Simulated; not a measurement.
# Thickness series of a ZrB2/Be2C/TiC junction, part 2 of 6

Aim: the conductance of ZrB2/Be2C/TiC junctions as the barrier thickens. The lower electrode is ZrB2 AlB2(0001), the upper one TiC rock salt(111); the barrier is Be2C fluorite(111) (whole trilayers). In the first transport cell, after relaxation, the nearest pair of electrode and barrier is B–C at 1.84 Å, along the normal, at the lower face and C–Be at 1.81 Å, along the normal, at the upper one. All share a net of side 3.18 Å, which strains the lower electrode by +0.0 %, the upper one by +3.9 % and the barrier by +3.9 %, against typed lattice constants near PBE's. The first steps treat the bulk electrodes alone.

PBE DFT, plane waves, PAW files (the session's first sound run).

So far: The starting structure; Layer spacing of the electrode, 3 atoms, electrode ZrB2 AlB2(0001).

## (3) The strained electrode, 6 atoms, electrode TiC rock salt(111)

System of this step: TiC. Symmetry: R-3m, No. 166, trigonal system. The conventional cell has a = 3.180 Å, b = 3.180 Å, c = 7.297 Å, α = 90.00°, β = 90.00°, γ = 120.00°. Nearest to Ti lie 6 C at 2.20 Å. C has 6 Ti at 2.20 Å nearest. Farther neighbours are not listed.

The electrode is held to the junction's net and relaxed along the normal; its spacing is used for the ideal lead layers.

input.yaml

```yaml
crystal:
  lattice:
    - [3.18, 0.0, 0.0]
    - [-1.59, 2.753960784, 0.0]
    - [0.0, 0.0, 7.2970618271]
  atoms:
    - { symbol: Ti, position: [0.0, 0.0, 0.0] }
    - { symbol: C, position: [0.3333333333, 0.6666666667, 0.1666666667] }
    - { symbol: Ti, position: [0.6666666667, 0.3333333333, 0.3333333333] }
    - { symbol: C, position: [0.0, 0.0, 0.5] }
    - { symbol: Ti, position: [0.3333333333, 0.6666666667, 0.6666666667] }
    - { symbol: C, position: [0.6666666667, 0.3333333333, 0.8333333333] }
kpoints:
  mp_grid: { grid: [12, 12, 4] }
scf:
  occupations: { method: fermi_dirac, width: 0.1 }
  max_iter: 150
hamiltonian:
  xc: pbe
relax:
  f_tol: 0.01
  max_steps: 40
  cell: { fix: [a, b, angles] }
```

On the command line:

```bash
$ dft run input.yaml --threads 4 --pin off --max-ram 10240MiB --backend cpu --events-out ev --progress --plain --runs-dir out
```

Numbers of over 12 decimals in the logs are rounded to 6 here.

Output:

```text
[...]
Crystal: 6 atoms, lattice volume = 63.905 Å³
Basis set: ecut = 420 eV, 1249 PW (Γ), exchange–correlation on 48×48×100 points (8 copies of the dense FFT grid, shifted against one another)
Bands: 30, of which v1, the nominal top of the filled ones, is band 24 counted from 1 (23 counted from 0)
Symmetry: 36 space group operations
[...]
k-points: 69 of 576
[...]
SCF iter   1: F=—  HF=-8256.561638 eV  |F-HF|=—  |Δ(HF+E_count)|=         —  Δρ=3.90e-3  dr2=6.52e-3  ethr=1.77e-3  ⟨swp⟩=4.0  Hψ=7797  notcnv=0
[...]
SCF iter   6: F=-8256.560446 eV  HF=-8256.560446 eV  |F-HF|=3.59e-9  |Δ(HF+E_count)|=   3.20e-9  Δρ=8.35e-6  dr2=2.93e-8  ethr=2.08e-10  ⟨swp⟩=4.0  Hψ=6131  notcnv=0
SCF 1 converged in 6 iterations: F = -8256.560446 eV  dr2 = 2.93e-8
[...]
relax step   1: F+E_penalty+E_count = -8256.56044644 eV  Δ(F+E_penalty+E_count) = +0.000e0 eV  max|allowed force component| = 2.158e-26 eV/Å  Δτ_max = 0.0000 Å  P = -10.504 GPa  Ω = 63.905 Å³  fix = [a, b, alpha, beta, gamma]  reactions: a -16.922, b -16.922 GPa  (6 SCF iters, dr2 threshold 1.00e-7 eV, accepted)
Crystal: 6 atoms, lattice volume = 64.419 Å³
Basis set: ecut = 420 eV, 1285 PW (Γ), exchange–correlation on 48×48×100 points (8 copies of the dense FFT grid, shifted against one another)
[...]
SCF iter   5: F=-8256.561941 eV  HF=-8256.561941 eV  |F-HF|=5.46e-8  |Δ(HF+E_count)|=   2.90e-7  Δρ=1.37e-5  dr2=1.22e-7  ethr=1.25e-9  ⟨swp⟩=4.0  Hψ=6182  notcnv=0
SCF 2 converged in 5 iterations: F = -8256.561941 eV  dr2 = 1.22e-7
relax step   2: F+E_penalty+E_count = -8256.56194125 eV  Δ(F+E_penalty+E_count) = -1.495e-3 eV  max|allowed force component| = 6.582e-26 eV/Å  Δτ_max = 0.0000 Å  P = -12.153 GPa  Ω = 64.419 Å³  energy of the carried Pulay correction = -7.978e-4 eV  fix = [a, b, alpha, beta, gamma]  reactions: a -17.784, b -17.784 GPa  (5 SCF iters, dr2 threshold 6.00e-7 eV, accepted)
Crystal: 6 atoms, lattice volume = 64.277 Å³
[...]
SCF iter   4: F=-8256.562560 eV  HF=-8256.562561 eV  |F-HF|=4.89e-8  |Δ(HF+E_count)|=   2.75e-7  Δρ=1.81e-5  dr2=1.51e-7  ethr=1.25e-9  ⟨swp⟩=4.0  Hψ=6333  notcnv=0
SCF 3 converged in 4 iterations: F = -8256.562560 eV  dr2 = 1.51e-7
relax step   3: F+E_penalty+E_count = -8256.56256047 eV  Δ(F+E_penalty+E_count) = -6.192e-4 eV  max|allowed force component| = 4.577e-26 eV/Å  Δτ_max = 0.0000 Å  P = -11.704 GPa  Ω = 64.277 Å³  energy of the carried Pulay correction = -5.779e-4 eV  fix = [a, b, alpha, beta, gamma]  reactions: a -17.553, b -17.553 GPa  (4 SCF iters, dr2 threshold 6.00e-7 eV, accepted)
[...]
SCF iter   5: F=-8256.563110 eV  HF=-8256.563110 eV  |F-HF|=1.18e-10  |Δ(HF+E_count)|=   8.76e-9  Δρ=3.44e-7  dr2=2.08e-11  ethr=1.00e-12  ⟨swp⟩=3.0  Hψ=7339  notcnv=0
SCF 4 converged in 5 iterations: F = -8256.563110 eV  dr2 = 2.08e-11
relax step   4: F+E_penalty+E_count = -8256.56310991 eV  Δ(F+E_penalty+E_count) = -5.494e-4 eV  max|allowed force component| = 5.590e-26 eV/Å  Δτ_max = 0.0000 Å  P = -11.694 GPa  Ω = 64.277 Å³  fix = [a, b, alpha, beta, gamma]  reactions: a -17.548, b -17.548 GPa  stress off target by 1.44e-2 GPa on what of the cell is left free  SCF on the basis re-selected at this cell (its energy is not comparable with the rows above)  (5 SCF iters)
basis re-selected at this cell: Δ(F+E_penalty+E_count) = -5.494e-4 eV, ΔP = +0.011 GPa vs the last step (what re-selecting the basis moved, of the pressure what is left beyond the Pulay correction that the steps carried, after the strain that the cell walked since its last selection, with what the two solves' SCF thresholds leave and, on support functions, any second-order correction that the steps lacked; it is no m [...]
SCF converged after 5 iterations
Free energy (F): -8256.563110 eV
[...]
Internal energy: -8256.531186 eV  (E = F + TS)
E sigma→0 (E₀):  -8256.547148 eV
Entropy (-TS):   -0.031924 eV (-5.321 meV/atom)
Fermi energy:    13.851035 eV
[...]
--- Stress (GPa, compression-positive) ---
      -17.547502       0.000000       0.000000
       -0.000000     -17.547502      -0.000000
       -0.000000      -0.000000       0.014360
  P = ⅓ Tr σ = -11.6935 GPa (-116.935 kbar)
--- Relaxed structure (3 steps of the walk, 3 accepted, 1 SCFs on fresh bases) ---
[...]
cell:  # Å, volume = 64.2768 Å³
    - [3.180000, 0, 0]
    - [-1.590000, 2.753961, 0]
    - [0, 0, 7.339552]
  atoms:
    - { symbol: Ti, position: [0, 0, 0] }
    - { symbol: C, position: [0.333333, 0.666667, 0.166667] }
    - { symbol: Ti, position: [0.666667, 0.333333, 0.333333] }
    - { symbol: C, position: [0, 0, 0.5] }
    - { symbol: Ti, position: [0.333333, 0.666667, 0.666667] }
    - { symbol: C, position: [0.666667, 0.333333, 0.833333] }
```

Elapsed: 4.8 s, on 4 threads of Arm Neoverse V2, shared host; peak memory 0.45 GiB; 18 s of CPU time.

Relaxation path:

| step | energy less that of the first step (eV) | largest force component (eV/Å) | pressure (GPa) | volume (Å³) |
| --- | --- | --- | --- | --- |
| 1 | 0.0000 | 0.0000 | -10.50 | 63.90 |
| 2 | -0.0015 | 0.0000 | -12.15 | 64.42 |
| 3 | -0.0021 | 0.0000 | -11.70 | 64.28 |
| 4* | -0.0027 | 0.0000 | -11.69 | 64.28 |

Relaxation steps marked * repeat the geometry before them on a plane-wave basis chosen anew for their cell, so energy and pressure can jump there.

Forces are held to the 36 operations that the run works with; a distortion that breaks them can't arise in this run.

| conventional cell, symmetrised | before | after | change |
| --- | --- | --- | --- |
| a (Å) | 3.180 | 3.180 | -0.0 % |
| b (Å) | 3.180 | 3.180 | -0.0 % |
| c (Å) | 7.297 | 7.340 | +0.6 % |
| volume (Å³/atom) | 10.65 | 10.71 | +0.6 % |

The relaxed structure:

```xyz
6
Lattice="3.1800 0.0000 0.0000 -1.5900 2.7540 0.0000 0.0000 0.0000 7.3396" Properties=species:S:1:pos:R:3 pbc="T T T"
Ti    0.0000    0.0000    0.0000
C     0.0000    1.8360    1.2233
Ti    1.5900    0.9180    2.4465
C     0.0000    0.0000    3.6698
Ti    0.0000    1.8360    4.8930
C     1.5900    0.9180    6.1163
```

Numbers from this step:

- free energy: -8256.5631 eV
- Fermi energy: 13.85 eV
- pressure: -11.69 GPa

## (4) Relaxation

System of this step: ZrB2/Be2C/TiC. The cell holds 19 atoms: 2 Zr, 4 B, 6 Be, 5 C and 2 Ti. Its edges and angles: a = 3.180 Å, b = 3.180 Å, c = 33.924 Å, α = 90.0°, β = 90.0°, γ = 120.0°. Vacuum lies along c.

Tunnelling depends exponentially on distance, so the interfaces are relaxed first. A short slab in vacuum serves: only the barrier and the layers next to it are taken over, and later cells can add or drop layers in the barrier's middle. The dipole correction removes the field that unlike faces would set up across the vacuum.

input.yaml

```yaml
crystal:
  lattice:
    - [3.18, 0.0, 0.0]
    - [-1.59, 2.753960784, 0.0]
    - [0.0, 0.0, 33.9244157694]
  atoms:
    - { symbol: Zr, position: [0.0, 0.0, 0.2358183573] }
    - { symbol: B, position: [0.33333333, 0.66666667, 0.2881405554] }
    - { symbol: B, position: [0.66666667, 0.33333333, 0.2881405554] }
    - { symbol: Zr, position: [0.0, 0.0, 0.3404627534] }
    - { symbol: B, position: [0.33333333, 0.66666667, 0.3927849514] }
    - { symbol: B, position: [0.66666667, 0.33333333, 0.3927849514] }
    - { symbol: Be, position: [0.0, 0.0, 0.4252099756] }
    - { symbol: C, position: [0.33333333, 0.66666667, 0.443134779] }
    - { symbol: Be, position: [0.66666667, 0.33333333, 0.4610595825] }
    - { symbol: Be, position: [0.33333333, 0.66666667, 0.4969091894] }
    - { symbol: C, position: [0.66666667, 0.33333333, 0.5148339929] }
    - { symbol: Be, position: [0.0, 0.0, 0.5327587964] }
    - { symbol: Be, position: [0.66666667, 0.33333333, 0.5686084033] }
    - { symbol: C, position: [0.0, 0.0, 0.5865332068] }
    - { symbol: Be, position: [0.33333333, 0.66666667, 0.6044580103] }
    - { symbol: C, position: [0.33333333, 0.66666667, 0.6566328218] }
    - { symbol: Ti, position: [0.66666667, 0.33333333, 0.6924824288] }
    - { symbol: C, position: [0.0, 0.0, 0.7283320357] }
    - { symbol: Ti, position: [0.33333333, 0.66666667, 0.7641816427] }
kpoints:
  mp_grid: { grid: [8, 8, 1] }
scf:
  occupations: { method: fermi_dirac, width: 0.1 }
  max_iter: 150
hamiltonian:
  xc: pbe
efield:
  axis: 3
  dipole_correction: true
relax:
  f_tol: 0.04
  max_steps: 60
output:
  forces: true
```

Output:

```text
[...]
Crystal: 19 atoms, lattice volume = 297.096 Å³
Basis set: ecut = 420 eV, 5873 PW (Γ), exchange–correlation on 48×48×480 points (8 copies of the dense FFT grid, shifted against one another)
Bands: 65, of which v1, the nominal top of the filled ones, is band 46 counted from 1 (45 counted from 0)
Symmetry: 6 space group operations
[...]
k-points: 10 of 64 (time reversal used)
[...]
SCF iter   1: F=—  HF=-15802.180974 eV  |F-HF|=—  |Δ(HF+E_count)|=         —  Δρ=1.23e-2  dr2=2.79e1  ethr=1.77e-3  p=0.050 e·Å  D=3.02e-2 V/Å  ΔV_dip=-1.03 eV  dr2_dipole=1.75e1  V_vac-E_F(+/−)=4.30/5.32 eV  ⟨swp⟩=10.4  Hψ=3748  notcnv=0  defer=7
efield: sawtooth ramp at fractional position 0.9500 (placed from the atoms, in the widest stretch of the axis that holds none; the zero of the levels goes with the place), width 0.1000; the density the first Hamiltonian is built on has a dipole p = 0.050 e·Å; the dipole correction subtracts the counter field D = 3.02e-2 V/Å, which shifts the + side's vacuum level by -1.03 eV against the − side's; the planar-averaged density in the ramp window peaks in size at 2.2e-4 e/Å³
[...]
SCF iter   2: F=—  HF=-15801.926398 eV  |F-HF|=—  |Δ(HF+E_count)|=   2.55e-1  Δρ=3.03e-3  dr2=3.93e-1  ethr=1.77e-3  p=0.013 e·Å  D=7.61e-3 V/Å  ΔV_dip=-0.26 eV  dr2_dipole=5.37e-3  V_vac-E_F(+/−)=4.34/4.59 eV  ⟨swp⟩=2.7  Hψ=914  notcnv=0  defer=29
[...]
SCF iter   8: F=-15801.925414 eV  HF=-15801.925420 eV  |F-HF|=5.94e-6  |Δ(HF+E_count)|=   7.75e-7  Δρ=2.98e-5  dr2=5.31e-6  ethr=4.35e-8  p=0.003 e·Å  D=1.96e-3 V/Å  ΔV_dip=-0.07 eV  dr2_dipole=1.76e-6  V_vac-E_F(+/−)=4.36/4.42 eV  ⟨swp⟩=4.2  Hψ=1920  notcnv=0
WARN: efield: at this solve's end the planar-averaged density reaches 1.43e-5 e/Å³ inside the ramp window [0.9205, 0.0795] (bound 1e-5 e/Å³); the window's nearer edge stands 5.30 Å from this solve's nearest atom along the axis. Its work functions, free energy, forces, stress, dipole, levels and responses can be off, and this figure does not tell by how much. A short vacuum, a low `basis.ecutwfc` or `basis.ecutrho_ratio` and negative occupations (`scf.occupations.method`) can put density there. See the manual's quickstart, § The vacuum guard
SCF 1 converged in 8 iterations: F = -15801.925414 eV  dr2 = 5.31e-6
[...]
relax step   1: F+E_penalty+E_count = -15801.92541403 eV  Δ(F+E_penalty+E_count) = +0.000e0 eV  max|allowed force component| = 3.791e0 eV/Å  Δτ_max = 0.0000 Å  (8 SCF iters, dr2 threshold 4.00e-5 eV, accepted)
[...]
SCF iter   1: F=—  HF=-15803.236324 eV  |F-HF|=—  |Δ(HF+E_count)|=         —  Δρ=1.47e-2  dr2=5.50e0  ethr=3.10e-3  p=0.003 e·Å  D=1.96e-3 V/Å  ΔV_dip=-0.07 eV  dr2_dipole=3.51e-1  V_vac-E_F(+/−)=4.44/4.50 eV  ⟨swp⟩=4.1  Hψ=1689  notcnv=0  defer=27
efield: sawtooth ramp at fractional position 0.9500 (handed on by an earlier solve), width 0.1000; the density the first Hamiltonian is built on has a dipole p = 0.003 e·Å; the dipole correction subtracts the counter field D = 1.96e-3 V/Å, which shifts the + side's vacuum level by -0.07 eV against the − side's; the planar-averaged density in the ramp window peaks in size at 1.6e-5 e/Å³
[...]
SCF iter   2: F=—  HF=-15803.074080 eV  |F-HF|=—  |Δ(HF+E_count)|=   1.62e-1  Δρ=8.77e-3  dr2=2.41e0  ethr=3.10e-3  p=0.007 e·Å  D=4.46e-3 V/Å  ΔV_dip=-0.15 eV  dr2_dipole=8.69e-1  V_vac-E_F(+/−)=4.12/4.27 eV  ⟨swp⟩=2.4  Hψ=1115  notcnv=0  defer=30
[...]
SCF iter   7: F=-15803.012306 eV  HF=-15803.012332 eV  |F-HF|=2.64e-5  |Δ(HF+E_count)|=   3.11e-5  Δρ=3.81e-5  dr2=2.41e-5  ethr=1.09e-7  p=0.008 e·Å  D=4.59e-3 V/Å  ΔV_dip=-0.16 eV  dr2_dipole=1.27e-5  V_vac-E_F(+/−)=4.27/4.42 eV  ⟨swp⟩=3.6  Hψ=2333  notcnv=0
[...]
SCF 2 converged in 7 iterations: F = -15803.012306 eV  dr2 = 2.41e-5
relax step   2: F+E_penalty+E_count = -15803.01230579 eV  Δ(F+E_penalty+E_count) = -1.087e0 eV  max|allowed force component| = 2.185e0 eV/Å  Δτ_max = 0.1949 Å  (7 SCF iters, dr2 threshold 1.00e-4 eV, accepted)
SCF iter   1: F=—  HF=-15804.242028 eV  |F-HF|=—  |Δ(HF+E_count)|=         —  Δρ=2.02e-2  dr2=5.81e0  ethr=3.10e-3  p=0.008 e·Å  D=4.59e-3 V/Å  ΔV_dip=-0.16 eV  dr2_dipole=6.36e-2  V_vac-E_F(+/−)=4.30/4.45 eV  ⟨swp⟩=4.5  Hψ=1843  notcnv=0  defer=28
[...]
SCF iter   9: F=-15803.783075 eV  HF=-15803.783086 eV  |F-HF|=1.08e-5  |Δ(HF+E_count)|=   4.81e-6  Δρ=2.43e-5  dr2=8.70e-6  ethr=1.09e-7  p=0.016 e·Å  D=9.65e-3 V/Å  ΔV_dip=-0.33 eV  dr2_dipole=3.71e-6  V_vac-E_F(+/−)=4.09/4.42 eV  ⟨swp⟩=3.1  Hψ=2045  notcnv=0
[...]
SCF 3 converged in 9 iterations: F = -15803.783075 eV  dr2 = 8.70e-6
relax step   3: F+E_penalty+E_count = -15803.78307488 eV  Δ(F+E_penalty+E_count) = -7.708e-1 eV  max|allowed force component| = 7.287e-1 eV/Å  Δτ_max = 0.1949 Å  (9 SCF iters, dr2 threshold 1.00e-4 eV, accepted)
[...]
relax step   4: F+E_penalty+E_count = -15803.96634006 eV  Δ(F+E_penalty+E_count) = -1.833e-1 eV  max|allowed force component| = 7.908e-1 eV/Å  Δτ_max = 0.2000 Å  (7 SCF iters, dr2 threshold 5.91e-5 eV, accepted)
[...]
relax step   5: F+E_penalty+E_count = -15804.05597016 eV  Δ(F+E_penalty+E_count) = -8.963e-2 eV  max|allowed force component| = 3.057e-1 eV/Å  Δτ_max = 0.0977 Å  (6 SCF iters, dr2 threshold 6.96e-5 eV, accepted)
[...]
relax step   6: F+E_penalty+E_count = -15804.07752620 eV  Δ(F+E_penalty+E_count) = -2.156e-2 eV  max|allowed force component| = 2.775e-1 eV/Å  Δτ_max = 0.0821 Å  (7 SCF iters, dr2 threshold 1.40e-5 eV, accepted)
[...]
relax step   7: F+E_penalty+E_count = -15804.09030447 eV  Δ(F+E_penalty+E_count) = -1.278e-2 eV  max|allowed force component| = 1.381e-1 eV/Å  Δτ_max = 0.0197 Å  (6 SCF iters, dr2 threshold 1.15e-5 eV, accepted)
[...]
relax step   8: F+E_penalty+E_count = -15804.09348296 eV  Δ(F+E_penalty+E_count) = -3.178e-3 eV  max|allowed force component| = 6.757e-2 eV/Å  Δτ_max = 0.0184 Å  (6 SCF iters, dr2 threshold 4.73e-6 eV, accepted)
SCF iter   1: F=—  HF=-15804.096970 eV  |F-HF|=—  |Δ(HF+E_count)|=         —  Δρ=1.50e-3  dr2=9.02e-2  ethr=2.87e-4  p=0.020 e·Å  D=1.21e-2 V/Å  ΔV_dip=-0.41 eV  dr2_dipole=3.27e-2  V_vac-E_F(+/−)=4.03/4.44 eV  ⟨swp⟩=2.4  Hψ=1091  notcnv=0  defer=49
[...]
SCF iter   8: F=-15804.094744 eV  HF=-15804.094744 eV  |F-HF|=2.50e-8  |Δ(HF+E_count)|=   2.68e-8  Δρ=1.89e-6  dr2=3.82e-8  ethr=1.09e-10  p=0.019 e·Å  D=1.19e-2 V/Å  ΔV_dip=-0.40 eV  dr2_dipole=2.30e-9  V_vac-E_F(+/−)=4.03/4.43 eV  ⟨swp⟩=4.2  Hψ=1847  notcnv=0
[...]
SCF 9 converged in 8 iterations: F = -15804.094744 eV  dr2 = 3.82e-8
relax step   9: F+E_penalty+E_count = -15804.09474433 eV  Δ(F+E_penalty+E_count) = -1.261e-3 eV  max|allowed force component| = 1.154e-2 eV/Å  Δτ_max = 0.0139 Å  (8 SCF iters, accepted)
SCF converged after 8 iterations
Free energy (F): -15804.094744 eV
[...]
Internal energy: -15803.824758 eV  (E = F + TS)
E sigma→0 (E₀):  -15803.959751 eV
Entropy (-TS):   -0.269986 eV (-14.210 meV/atom)
Fermi energy:    5.434435 eV
Dipole field:    D = 0.011806 V/Å  (p = 0.019384 e·Å, saw-weighted, corrected)
Work function:   Φ+ = 4.0271 eV   Φ− = 4.4275 eV
Levels:          The Fermi level and band energies are counted from a zero that moves with the ramp; work functions are not
Vacuum region:   at the solve's end the planar-averaged density reaches 2.73e-5 e/Å³ inside the ramp window [0.9205, 0.0795] (bound 1e-5 e/Å³)
[...]
--- Forces (eV/Å), atoms counted from 1 ---
  atom   1  Zr     0.00000000     0.00000000     0.00304699
  atom   2  B     -0.00000000     0.00000000    -0.00369816
  atom   3  B      0.00000000    -0.00000000     0.00038693
  atom   4  Zr    -0.00000000     0.00000000     0.00446061
  atom   5  B     -0.00000000     0.00000000    -0.00461613
  atom   6  B      0.00000000    -0.00000000    -0.01153882
  atom   7  Be    -0.00000000     0.00000000    -0.00005222
  atom   8  C      0.00000000    -0.00000000     0.00425836
  atom   9  Be     0.00000000    -0.00000000     0.00867243
  atom  10  Be    -0.00000000     0.00000000     0.00324759
  atom  11  C     -0.00000000     0.00000000    -0.00701792
  atom  12  Be     0.00000000    -0.00000000     0.00026163
  atom  13  Be    -0.00000000     0.00000000     0.00253938
  atom  14  C     -0.00000000     0.00000000    -0.00341573
  atom  15  Be     0.00000000    -0.00000000    -0.00583414
  atom  16  C     -0.00000000     0.00000000     0.00877746
  atom  17  Ti     0.00000000    -0.00000000    -0.00050157
  atom  18  C     -0.00000000     0.00000000    -0.00169514
  atom  19  Ti     0.00000000    -0.00000000     0.00281057
  max |Σ_I F_I| component: 9.21e-5 eV/Å
--- Relaxed structure (9 steps of the walk, 9 accepted, 0 SCFs on fresh bases) ---
  F+E_penalty+E_count = -15804.09474433 eV   max|allowed force component| = 1.154e-2 eV/Å
  atoms:
    - { symbol: Zr, position: [-3.627730332955783e-17, -2.921639542160517e-17, 0.228295] }
    - { symbol: B, position: [0.333333, 0.666667, 0.278609] }
    - { symbol: B, position: [0.666667, 0.333333, 0.277440] }
    - { symbol: Zr, position: [-3.913509610970974e-17, -2.9216395421604855e-17, 0.331491] }
    - { symbol: B, position: [0.333333, 0.666667, 0.387645] }
    - { symbol: B, position: [0.666667, 0.333333, 0.376181] }
    - { symbol: Be, position: [-2.223424641304894e-17, -2.921639542160375e-17, 0.424800] }
    - { symbol: C, position: [0.333333, 0.666667, 0.441826] }
    - { symbol: Be, position: [0.666667, 0.333333, 0.462882] }
    - { symbol: Be, position: [0.333333, 0.666667, 0.501651] }
    - { symbol: C, position: [0.666667, 0.333333, 0.515794] }
    - { symbol: Be, position: [-1.1452107727659633e-17, -2.92163954216061e-17, 0.537811] }
    - { symbol: Be, position: [0.666667, 0.333333, 0.577765] }
    - { symbol: C, position: [-1.4058093978754907e-17, -2.9216395421605607e-17, 0.590265] }
    - { symbol: Be, position: [0.333333, 0.666667, 0.615310] }
    - { symbol: C, position: [0.333333, 0.666667, 0.668638] }
    - { symbol: Ti, position: [0.666667, 0.333333, 0.692479] }
    - { symbol: C, position: [2.0907683855078148e-18, -2.9216395421610796e-17, 0.740245] }
    - { symbol: Ti, position: [0.333333, 0.666667, 0.764140] }
```

Elapsed: 31 s, on 4 threads; peak memory 0.85 GiB; 2 min of CPU time.

(Part 2 of 6 ends here.)

[Logs are printed without paths, hosts, clocks, repeated set-up lines and the standing remarks that a program may print on its own settings, such as how far it seeks lower states.]

[Hosts, paths, dates, database ids (printed as entryN), source tags and the programs' standing remarks are cut or masked in the printed files.]
